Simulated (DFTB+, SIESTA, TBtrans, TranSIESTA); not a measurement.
# Transport through bicyclooctanedithiolate between two C chains (relaxed at zero bias, lead layers held)

A study of how the conductance of bicyclooctanedithiolate between two C chains (relaxed at zero bias, lead layers held) changes with the level of theory. The current runs along the third cell vector; the first and last atoms are layers of the leads.

Method: PBE, numerical atomic orbitals (DZP), PseudoDojo norm-conserving files converted to PSML; other levels are named step by step, in the first sound run; inputs show where later runs differ, in SIESTA 5.4.2, TranSIESTA 5.4.2, TBtrans 5.4.2, DFTB+ 25.1 with libNEGF and DFTB+ 25.1.

### Step 1. Starting point

The cell holds 38 atoms: 24 C, 2 S and 12 H. Cell: a = 11.285 Å, b = 11.366 Å, c = 27.961 Å, α = 90.0°, β = 90.0°, γ = 90.0°. Regions: left electrode layer, 6 atoms (6 C); scattering region, 26 atoms (12 C, 2 S and 12 H); right electrode layer, 6 atoms (6 C). Vacuum lies along a and b. The structure's axis is c.

### Step 2. Relaxation with the leads held

Contact distances set the coupling to the leads, so they are relaxed before any transport step; the lead layers are held so that they stay copies of the electrode cell.

The input, RELAX.fdf:

```
SystemLabel RELAX
NumberOfAtoms 38
NumberOfSpecies 3
%block ChemicalSpeciesLabel
  1 6 C
  2 16 S
  3 1 H
%endblock ChemicalSpeciesLabel
LatticeConstant 1.0 Ang
%block LatticeVectors
  11.285352 0.000000 0.000000
  0.000000 11.366024 0.000000
  0.000000 0.000000 27.960517
%endblock LatticeVectors
AtomicCoordinatesFormat Ang
%block AtomicCoordinatesAndAtomicSpecies
  5.642676 5.683012 0.640000 1
  5.642676 5.683012 1.920000 1
  5.642676 5.683012 3.200000 1
  5.642676 5.683012 4.480000 1
  5.642676 5.683012 5.760000 1
  5.642676 5.683012 7.040000 1
  5.642676 5.683012 8.320000 1
  5.642676 5.683012 9.600000 1
  6.493541 5.008953 10.972652 2
  3.857892 4.773603 12.309025 3
  4.707018 3.250018 12.547657 3
  5.099088 7.008903 12.658024 3
  5.993925 5.011804 12.726085 1
  4.644487 4.287598 12.900854 1
  6.794379 7.008509 13.132622 3
  5.850295 6.458441 13.239312 1
  7.188832 3.251366 13.243422 3
  8.035343 4.776518 13.481996 3
  7.056482 4.288660 13.577865 1
  4.228852 4.288684 14.382650 1
  3.250000 4.776558 14.478520 3
  4.096484 3.251391 14.717093 3
  5.435076 6.458443 14.721208 1
  4.491002 7.008528 14.827901 3
  6.640847 4.287580 15.059662 1
  5.291421 5.011808 15.234433 1
  6.186293 7.008892 15.302498 3
  6.578298 3.250000 15.412857 3
  7.427450 4.773571 15.651493 3
  4.791804 5.008962 16.987865 2
  5.642676 5.683012 18.360517 1
  5.642676 5.683012 19.640517 1
  5.642676 5.683012 20.920517 1
  5.642676 5.683012 22.200517 1
  5.642676 5.683012 23.480517 1
  5.642676 5.683012 24.760517 1
  5.642676 5.683012 26.040517 1
  5.642676 5.683012 27.320517 1
%endblock AtomicCoordinatesAndAtomicSpecies
XC.Functional GGA
XC.Authors PBE
PAO.BasisSize DZP
PAO.EnergyShift 0.01 Ry
PAO.SplitNorm 0.15
Mesh.Cutoff 250 Ry
ElectronicTemperature 800 K
Spin non-polarized
MaxSCFIterations 100
SCF.MustConverge false
SCF.DM.Tolerance 0.0002
SCF.H.Tolerance 0.002 eV
SCF.Mixer.Method Pulay
SCF.Mixer.Weight 0.1
SCF.Mixer.History 10
WriteMullikenPop 1
%block kgrid.MonkhorstPack
  1 0 0 0.0
  0 1 0 0.0
  0 0 4 0.0
%endblock kgrid.MonkhorstPack
MD.TypeOfRun Broyden
MD.Steps 40
MD.MaxForceTol 0.05 eV/Ang
MD.MaxDispl 0.15 Ang
Geometry.Must.Converge false
WriteForces true
WriteMDXmol true
%block Geometry.Constraints
  atom [1 -- 6]
  atom [33 -- 38]
%endblock Geometry.Constraints
```

Launch:

```bash
> OMP_NUM_THREADS=1 mpirun -n 2 siesta RELAX.fdf > relax.out
```

The program printed:

```text
[set-up: chosen lines alone; mixer, timer, moment and ruler lines and repeats of a warning are left out throughout]
                           *  WELCOME TO SIESTA  *
reinit: Reading from file RELAX.fdf
reinit: System Label: RELAX
%block PAO.Basis                 # Define Basis set
# WARNING: This information might be incomplete!
C                     2                    # Species label, number of l-shells
 n=2   0   2                         # n, l, Nzeta
   4.484      3.048
   1.000      1.000
 n=2   1   2 P   1                   # n, l, Nzeta, Polarization, NzetaPol
   5.436      3.692
   1.000      1.000
S                     2                    # Species label, number of l-shells
 n=3   0   2                         # n, l, Nzeta
   4.449      3.085
   1.000      1.000
 n=3   1   2 P   1                   # n, l, Nzeta, Polarization, NzetaPol
   5.501      3.851
   1.000      1.000
H                     1                    # Species label, number of l-shells
 n=1   0   2 P   1                   # n, l, Nzeta, Polarization, NzetaPol
   5.233      3.529
   1.000      1.000
%endblock PAO.Basis
siesta: System type = chain
initatomlists: Number of atoms, orbitals, and projectors:     38   398   288
redata: Spin configuration                          = none
redata: Mesh Cutoff                                 =   250.0000 Ry
redata: Max. number of SCF Iter                     =      100
Total number of electrons:   120.000000
siesta: k-grid: Number of k-points = 3
  [ 1 -- 6 ]
  [ 33 -- 38 ]
                        Begin Broyden opt. move =      0
Attempting to read DM from file... Failed...
InitMesh: MESH = 108 x 120 x 270 = 3499200
InitMesh: Mesh cutoff (required, used) =   250.000   253.116 Ry
[...]
iscf     Eharris(eV)        E_KS(eV)     FreeEng(eV)     dDmax    Ef(eV) dHmax(eV)
   scf:    1    -4670.444545    -4677.336601    -4677.355527  1.932887 -5.688923 11.230225
   scf:    2    -4697.793137    -4691.840026    -4691.845001  0.274643 -5.460317  5.429565
   scf:    3    -4695.070319    -4693.563353    -4693.567711  0.032862 -5.272425  3.877927
   scf:    4    -4696.486329    -4695.590062    -4695.594069  0.069945 -4.662751  1.531255
   scf:    5    -4695.972608    -4695.830654    -4695.835173  0.031874 -4.390539  0.958401
   scf:    6    -4695.948450    -4695.922570    -4695.927764  0.020910 -4.263349  0.287906
   scf:    7    -4695.944326    -4695.937309    -4695.942480  0.004171 -4.250142  0.082082
   scf:    8    -4695.941856    -4695.940036    -4695.945201  0.001905 -4.240577  0.050242
   scf:    9    -4695.941163    -4695.940703    -4695.945876  0.000618 -4.243860  0.056552
   scf:   10    -4695.941938    -4695.941404    -4695.946596  0.001715 -4.244207  0.015521
   scf:   11    -4695.941440    -4695.941445    -4695.946659  0.000649 -4.246088  0.011054
   scf:   12    -4695.941459    -4695.941460    -4695.946675  0.000316 -4.244493  0.005633
[... 92 or more further cycles, with the geometry moves between them ...]
   scf:    5    -4697.300205    -4697.300202    -4697.304871  0.000076 -4.281961  0.002064
   scf:    6    -4697.300205    -4697.300204    -4697.304875  0.000054 -4.281910  0.001146
SCF Convergence by DM+H criterion
max |DM_out - DM_in|         :     0.0000538295
max |H_out - H_in|      (eV) :     0.0011462993
SCF cycle converged after 6 iterations
[...]
siesta: E_KS(eV) =            -4697.3002
[...]
Max    0.061953    constrained
[...]
Begin Broyden opt. move =     15
[...]
InitMesh: MESH = 108 x 120 x 270 = 3499200
InitMesh: Mesh cutoff (required, used) =   250.000   253.116 Ry
[...]
iscf     Eharris(eV)        E_KS(eV)     FreeEng(eV)     dDmax    Ef(eV) dHmax(eV)
   scf:    1    -4697.288766    -4697.302605    -4697.307274  0.003892 -4.280298  0.091092
   scf:    2    -4697.167242    -4697.259728    -4697.264301  0.008004 -4.275214  0.730081
   scf:    3    -4697.308255    -4697.303416    -4697.308073  0.007063 -4.279740  0.010106
   scf:    4    -4697.303446    -4697.303434    -4697.308090  0.000150 -4.279720  0.002440
   scf:    5    -4697.303438    -4697.303436    -4697.308092  0.000036 -4.279685  0.001582
SCF Convergence by DM+H criterion
max |DM_out - DM_in|         :     0.0000356323
max |H_out - H_in|      (eV) :     0.0015822614
SCF cycle converged after 5 iterations
[...]
siesta: E_KS(eV) =            -4697.3034
[...]
Max    0.050553    constrained
[...]
Begin Broyden opt. move =     16
[...]
InitMesh: MESH = 108 x 120 x 270 = 3499200
InitMesh: Mesh cutoff (required, used) =   250.000   253.116 Ry
[...]
iscf     Eharris(eV)        E_KS(eV)     FreeEng(eV)     dDmax    Ef(eV) dHmax(eV)
   scf:    1    -4697.282200    -4697.303420    -4697.308011  0.003785 -4.278150  0.152135
   scf:    2    -4696.932011    -4697.185778    -4697.190254  0.010995 -4.271281  1.168398
   scf:    3    -4697.319127    -4697.305659    -4697.310238  0.009787 -4.277518  0.013960
   scf:    4    -4697.305699    -4697.305689    -4697.310272  0.000191 -4.277664  0.002372
   scf:    5    -4697.305692    -4697.305691    -4697.310275  0.000042 -4.277597  0.001512
SCF Convergence by DM+H criterion
max |DM_out - DM_in|         :     0.0000422483
max |H_out - H_in|      (eV) :     0.0015121752
SCF cycle converged after 5 iterations
[...]
siesta: E_KS(eV) =            -4697.3057
[...]
Max    0.044753    constrained
[...]
outcoor: Relaxed atomic coordinates (Ang):
[...]
siesta: Final energy (eV):
siesta:  Band Struct. =   -1498.994879
siesta:       Kinetic =    3019.583528
siesta:       Hartree =    9353.547377
siesta:         Edftu =       0.000000
siesta:       Eso     =       0.000000
siesta:    Ext. field =       0.000000
siesta:         Exch. =   -1523.977255
siesta:         Corr. =    -140.715283
siesta:     Bulk bias =       0.000000
siesta:   Exch.-corr. =   -1664.692538
siesta:  Ion-electron =  -21411.918600
siesta:       Ion-ion =    6006.174543
siesta:       Ekinion =       0.000000
siesta: D3 dispersion =       0.000000
siesta:         Total =   -4697.305691
siesta:         Fermi =      -4.277597
[...]
WARNING: BASIS_ENTHALPY and BASIS_HARRIS_ENTHALPY files are deprecated. They will be removed in future releases.
[...]
Job completed
Job completed
```

Elapsed: 4.4 min, on 2 MPI ranks of Intel Xeon 6975P-C (Granite Rapids), shared host; peak memory 0.9 GiB.

Step by step:

```csv
step,energy less that of the first step (eV)
1,0.0000
2,-0.7510
3,-0.8360
4,-0.9985
5,-1.0831
6,-1.1259
7,-1.1852
8,-1.2156
9,-1.2538
10,-1.2978
11,-1.3194
12,-1.3380
13,-1.3460
14,-1.3529
15,-1.3587
16,-1.3619
```

The atoms that moved most (Å):

```csv
atom,dx,dy,dz,length
C31,-0.177,-0.234,-0.061,0.300
C8,0.177,-0.234,0.061,0.300
S30,-0.191,-0.177,0.012,0.261
S9,0.191,-0.177,-0.012,0.261
C7,0.100,-0.119,0.059,0.166
C32,-0.100,-0.119,-0.059,0.166
H21,0.000,0.053,0.111,0.123
H18,0.000,0.053,-0.111,0.123
```

Final coordinates:

```xyz
38
Lattice="11.2854 0.0000 0.0000 0.0000 11.3660 0.0000 0.0000 0.0000 27.9605" Properties=species:S:1:pos:R:3
C     5.6427    5.6830    0.6400
C     5.6427    5.6830    1.9200
C     5.6427    5.6830    3.2000
C     5.6427    5.6830    4.4800
C     5.6427    5.6830    5.7600
C     5.6427    5.6830    7.0400
C     5.7431    5.5640    8.3787
C     5.8193    5.4486    9.6612
S     6.6844    4.8318   10.9606
H     3.8182    4.7960   12.2866
H     4.7210    3.2695   12.5292
H     5.0874    7.0696   12.6059
C     5.9543    5.0590   12.7039
C     4.6166    4.3168   12.9027
H     6.8190    7.0307   13.0577
C     5.8416    6.5137   13.2139
H     7.1643    3.2826   13.1483
H     8.0356    4.8292   13.3708
C     7.0512    4.3259   13.5344
C     4.2342    4.3259   14.4261
H     3.2497    4.8293   14.5897
H     4.1211    3.2827   14.8123
C     5.4437    6.5137   14.7467
H     4.4664    7.0308   14.9029
C     6.6687    4.3168   15.0578
C     5.3310    5.0590   15.2566
H     6.1980    7.0696   15.3546
H     6.5644    3.2695   15.4313
H     7.4671    4.7959   15.6739
S     4.6009    4.8318   16.9999
C     5.4660    5.4486   18.2993
C     5.5423    5.5640   19.5819
C     5.6427    5.6830   20.9205
C     5.6427    5.6830   22.2005
C     5.6427    5.6830   23.4805
C     5.6427    5.6830   24.7605
C     5.6427    5.6830   26.0405
C     5.6427    5.6830   27.3205
```

This step gave:

| Item | Value |
| --- | --- |
| free energy | -4697.3103 eV |
| Fermi energy | -4.278 eV |
| orbitals | 398 |
| largest force component on a free atom | 0.04475 eV/Å |
| geometry steps | 17 |

The path lists 16 of the run's 17 geometries; the energy of the last one is missing from the table. From the first geometry to the last the energy changes by -1.36 eV.

### Step 3. The electrode

This step: PBE, numerical atomic orbitals (DZP), PseudoDojo norm-conserving files converted to PSML; periodic bulk run (SIESTA 5.4.2).

System of this step: principal layer of the lead. The cell holds 6 atoms: 6 C. Cell: a = 11.285 Å, b = 11.366 Å, c = 7.680 Å, α = 90.0°, β = 90.0°, γ = 90.0°. Vacuum lies along a and b. The structure's axis is c.

The half-infinite leads enter through self-energies, which come from the Hamiltonian of one bulk principal layer. This run also gives the lead's Fermi level, to which the junction is matched.

The input, ELEC.fdf:

```
SystemLabel ELEC
NumberOfAtoms 6
NumberOfSpecies 3
%block ChemicalSpeciesLabel
  1 6 C
  2 16 S
  3 1 H
%endblock ChemicalSpeciesLabel
LatticeConstant 1.0 Ang
%block LatticeVectors
  11.285352 0.000000 0.000000
  0.000000 11.366024 0.000000
  0.000000 0.000000 7.680000
%endblock LatticeVectors
AtomicCoordinatesFormat Ang
%block AtomicCoordinatesAndAtomicSpecies
  5.642676 5.683012 0.640000 1
  5.642676 5.683012 1.920000 1
  5.642676 5.683012 3.200000 1
  5.642676 5.683012 4.480000 1
  5.642676 5.683012 5.760000 1
  5.642676 5.683012 7.040000 1
%endblock AtomicCoordinatesAndAtomicSpecies
XC.Functional GGA
XC.Authors PBE
PAO.BasisSize DZP
PAO.EnergyShift 0.01 Ry
PAO.SplitNorm 0.15
Mesh.Cutoff 250 Ry
ElectronicTemperature 300 K
Spin non-polarized
MaxSCFIterations 200
SCF.MustConverge true
SCF.DM.Tolerance 0.0001
SCF.H.Tolerance 0.001 eV
SCF.Mixer.Method Pulay
SCF.Mixer.Weight 0.1
SCF.Mixer.History 10
WriteMullikenPop 1
%block kgrid.MonkhorstPack
  1 0 0 0.0
  0 1 0 0.0
  0 0 40 0.0
%endblock kgrid.MonkhorstPack
Diag.ParallelOverK true
TS.HS.Save true
TS.DE.Save true
```

Launch:

```bash
> OMP_NUM_THREADS=1 mpirun -n 2 siesta ELEC.fdf > dzp.lead.out
```

The program printed:

```text
[set-up: chosen lines alone; mixer, timer, moment and ruler lines and repeats of a warning are left out throughout]
                           *  WELCOME TO SIESTA  *
reinit: Reading from file ELEC.fdf
reinit: System Label: ELEC
%block PAO.Basis                 # Define Basis set
# WARNING: This information might be incomplete!
C                     2                    # Species label, number of l-shells
 n=2   0   2                         # n, l, Nzeta
   4.484      3.048
   1.000      1.000
 n=2   1   2 P   1                   # n, l, Nzeta, Polarization, NzetaPol
   5.436      3.692
   1.000      1.000
S                     2                    # Species label, number of l-shells
 n=3   0   2                         # n, l, Nzeta
   4.449      3.085
   1.000      1.000
 n=3   1   2 P   1                   # n, l, Nzeta, Polarization, NzetaPol
   5.501      3.851
   1.000      1.000
H                     1                    # Species label, number of l-shells
 n=1   0   2 P   1                   # n, l, Nzeta, Polarization, NzetaPol
   5.233      3.529
   1.000      1.000
%endblock PAO.Basis
siesta: System type = chain
initatomlists: Number of atoms, orbitals, and projectors:      6    78    48
redata: Spin configuration                          = none
redata: Mesh Cutoff                                 =   250.0000 Ry
redata: Max. number of SCF Iter                     =      200
Total number of electrons:    24.000000
siesta: k-grid: Number of k-points = 21
Attempting to read DM from file... Failed...
InitMesh: MESH = 108 x 120 x 80 = 1036800
InitMesh: Mesh cutoff (required, used) =   250.000   253.116 Ry
[...]
iscf     Eharris(eV)        E_KS(eV)     FreeEng(eV)     dDmax    Ef(eV) dHmax(eV)
   scf:    1     -981.217818     -973.692730     -973.696416  1.930721 -6.344994  3.846118
   scf:    2     -973.997853     -973.847348     -973.851032  0.010753 -6.100161  3.268774
   scf:    3     -974.534915     -974.262651     -974.266331  0.067542 -4.750750  0.082700
   scf:    4     -974.116571     -974.200675     -974.204358  0.031260 -5.410311  1.291642
   scf:    5     -974.304298     -974.263078     -974.266758  0.028313 -4.827854  0.020301
mix: Pulay -- inversion failed, > SVD [rank/size] 2 / 4
   scf:    6     -974.263098     -974.263091     -974.266771  0.000471 -4.818187  0.000451
   scf:    7     -974.263091     -974.263091     -974.266771  0.000014 -4.818230  0.000467
SCF Convergence by DM+H criterion
max |DM_out - DM_in|         :     0.0000138824
max |H_out - H_in|      (eV) :     0.0004667813
SCF cycle converged after 7 iterations
[...]
siesta: E_KS(eV) =             -974.2631
[...]
Max    0.004459    constrained
[...]
siesta: Final energy (eV):
siesta:  Band Struct. =    -314.198064
siesta:       Kinetic =     656.701496
siesta:       Hartree =    1519.643194
siesta:         Edftu =       0.000000
siesta:       Eso     =       0.000000
siesta:    Ext. field =       0.000000
siesta:         Exch. =    -314.770081
siesta:         Corr. =     -28.551772
siesta:     Bulk bias =       0.000000
siesta:   Exch.-corr. =    -343.321854
siesta:  Ion-electron =   -3636.628242
siesta:       Ion-ion =     829.342315
siesta:       Ekinion =       0.000000
siesta: D3 dispersion =       0.000000
siesta:         Total =    -974.263091
siesta:         Fermi =      -4.818230
[...]
WARNING: BASIS_ENTHALPY and BASIS_HARRIS_ENTHALPY files are deprecated. They will be removed in future releases.
[...]
Mulliken Atomic Populations:
Atom #   charge [q] valence [e]  Species
     1     0.000022    3.999978  C
     2    -0.000045    4.000045  C
     3     0.000022    3.999978  C
     4     0.000022    3.999978  C
     5    -0.000045    4.000045  C
     6     0.000022    3.999978  C
--------------------
 Total    -0.000000
[...]
Job completed
Job completed
```

Wall time 4.3 s (2 MPI ranks); peak memory 0.46 GiB.

Numbers from this step:

```
free energy                                    : -974.2668 eV
Fermi energy                                   : -4.818 eV
orbitals                                       : 78
largest coupling past the next principal layer : 0 eV
```

SIESTA lists orbital radii in bohr. The longest on the lead's atoms, 5.44 bohr, is 2.88 Å, so two such orbitals overlap up to 5.75 Å; the nearest atoms of layers two apart are 8.96 Å apart. The projectors of the pseudopotentials let the Hamiltonian reach a little farther than the overlap.

A principal layer may touch only the next one. The stored Hamiltonian has no element past the next layer.

(Part 1 of 6 ends here.)

[Logs are printed without paths, hosts, clocks, repeated set-up lines and the standing remarks that a program may print on its own settings, such as how far it seeks lower states.]

[Hosts, paths, dates, database ids (printed as entryN), source tags and the programs' standing remarks are cut or masked in the printed files.]

[The hand estimate by Mott's formula is printed only where it lies within 25 % of the full integral.]
